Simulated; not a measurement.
## As4C3 (built on the sites of a database entry of C3N4): vibrational entropy S against temperature, fitted and tested on a withheld row

System: As4C3 (built on the sites of a database entry of C3N4), 3 C and 4 As in the cell, space group P-43m. Cell as run: a = 4.539, b = 4.539, c = 4.539 Å, angles 90.0, 90.0, 90.0°, 7 atoms. From the study “As4C3 (built on the sites of a database entry of C3N4): from the cell to its phonons”.

Method: DFT PBEsol, scalar-relativistic, plane waves, PAW. Settings shared by all rows: cutoff 420 eV, 8×8×8 k-mesh, 2×2×2 q-mesh, Methfessel-Paxton occupations, smearing width 0.2 eV. The program's warnings: phonon interpolation lacks quadrupole term. The starting cell was built on a prototype and not taken from a measurement, so the phase need not exist. These are harmonic frequencies at zero temperature: anharmonic shifts, linewidths and thermal expansion are left out.

Harmonic thermodynamic functions per atom, from the density of states. Interpolated from a 2×2×2 q mesh.

Computed values, one withheld:

```tsv
temperature (K)	vibrational entropy S (J/mol-atom/K)
0	0.00
50	0.99
100	4.87
200	13.12
300	20.17
400	26.03
500	30.92
600	35.09
700	38.70
800	41.87
900	44.70
1000	?
```

Fit the rows given and predict the vibrational entropy S at temperature = 1000 K.

**Law.** At high temperature the harmonic entropy is S = 3R [ln(T/θ₀) + 1] + b/T², with kθ₀ the geometric mean of ħω, so S − 3R ln T is a straight line in 1/T² (3R = 24.943 J/(mol K), T in K). Only rows from 300 K up are used. In symbols, S − 3R ln T = c0 + c1 (10⁴/T²), with vibrational entropy S in J/mol-atom/K.

**Fit.** Least squares on 7 rows: the means are 0.0413953 for 10⁴/T² and -124.09 for S − 3R ln T; the sums about the means are Sxx = 0.00744136 and Sxy = 0.216661. So c1 = Sxy/Sxx = 29.1158 and c0 = -124.09 − c1 × 0.0413953 = -125.296.

```tsv
temperature (K)	10⁴/T²	S − 3R ln T	computed	fit	computed − fit
300	0.11111	-122.1017	20.17	20.211	-0.041
400	0.0625	-123.4175	26.03	25.971	0.059
500	0.04	-124.0935	30.92	30.882	0.038
600	0.027778	-124.4712	35.09	35.074	0.016
700	0.020408	-124.7062	38.70	38.704	-0.004
800	0.015625	-124.8669	41.87	41.896	-0.026
900	0.012346	-124.9749	44.70	44.738	-0.038
```

The intercept is 3R (1 − ln θ₀), so θ₀ = exp(1 − c0/3R) = 413 K, or 287 cm⁻¹.

**Prediction.** At temperature = 1000 K, 10⁴/T² = 0.01, the fit gives S − 3R ln T = -125.0048, so the law predicts 47.298 J/mol-atom/K. The computed value is 47.25 J/mol-atom/K, 0.048 below the prediction (0.1 % of it). The row lies beyond the fitted rows, so this is an extrapolation.

The run (DFPT phonons, PBEsol, As4C3, 7 atoms, k-mesh 8×8×8, cutoff 420 eV, q-mesh 2×2×2) took 2.7 min on 8 threads of AMD EPYC 7B13 (Zen 3), shared host.

[Logs are printed without paths, hosts, clocks, repeated set-up lines and the standing remarks that a program may print on its own settings, such as how far it seeks lower states.]

[Hosts, paths, dates, database ids (printed as entryN), source tags and the programs' standing remarks are cut or masked in the printed files.]
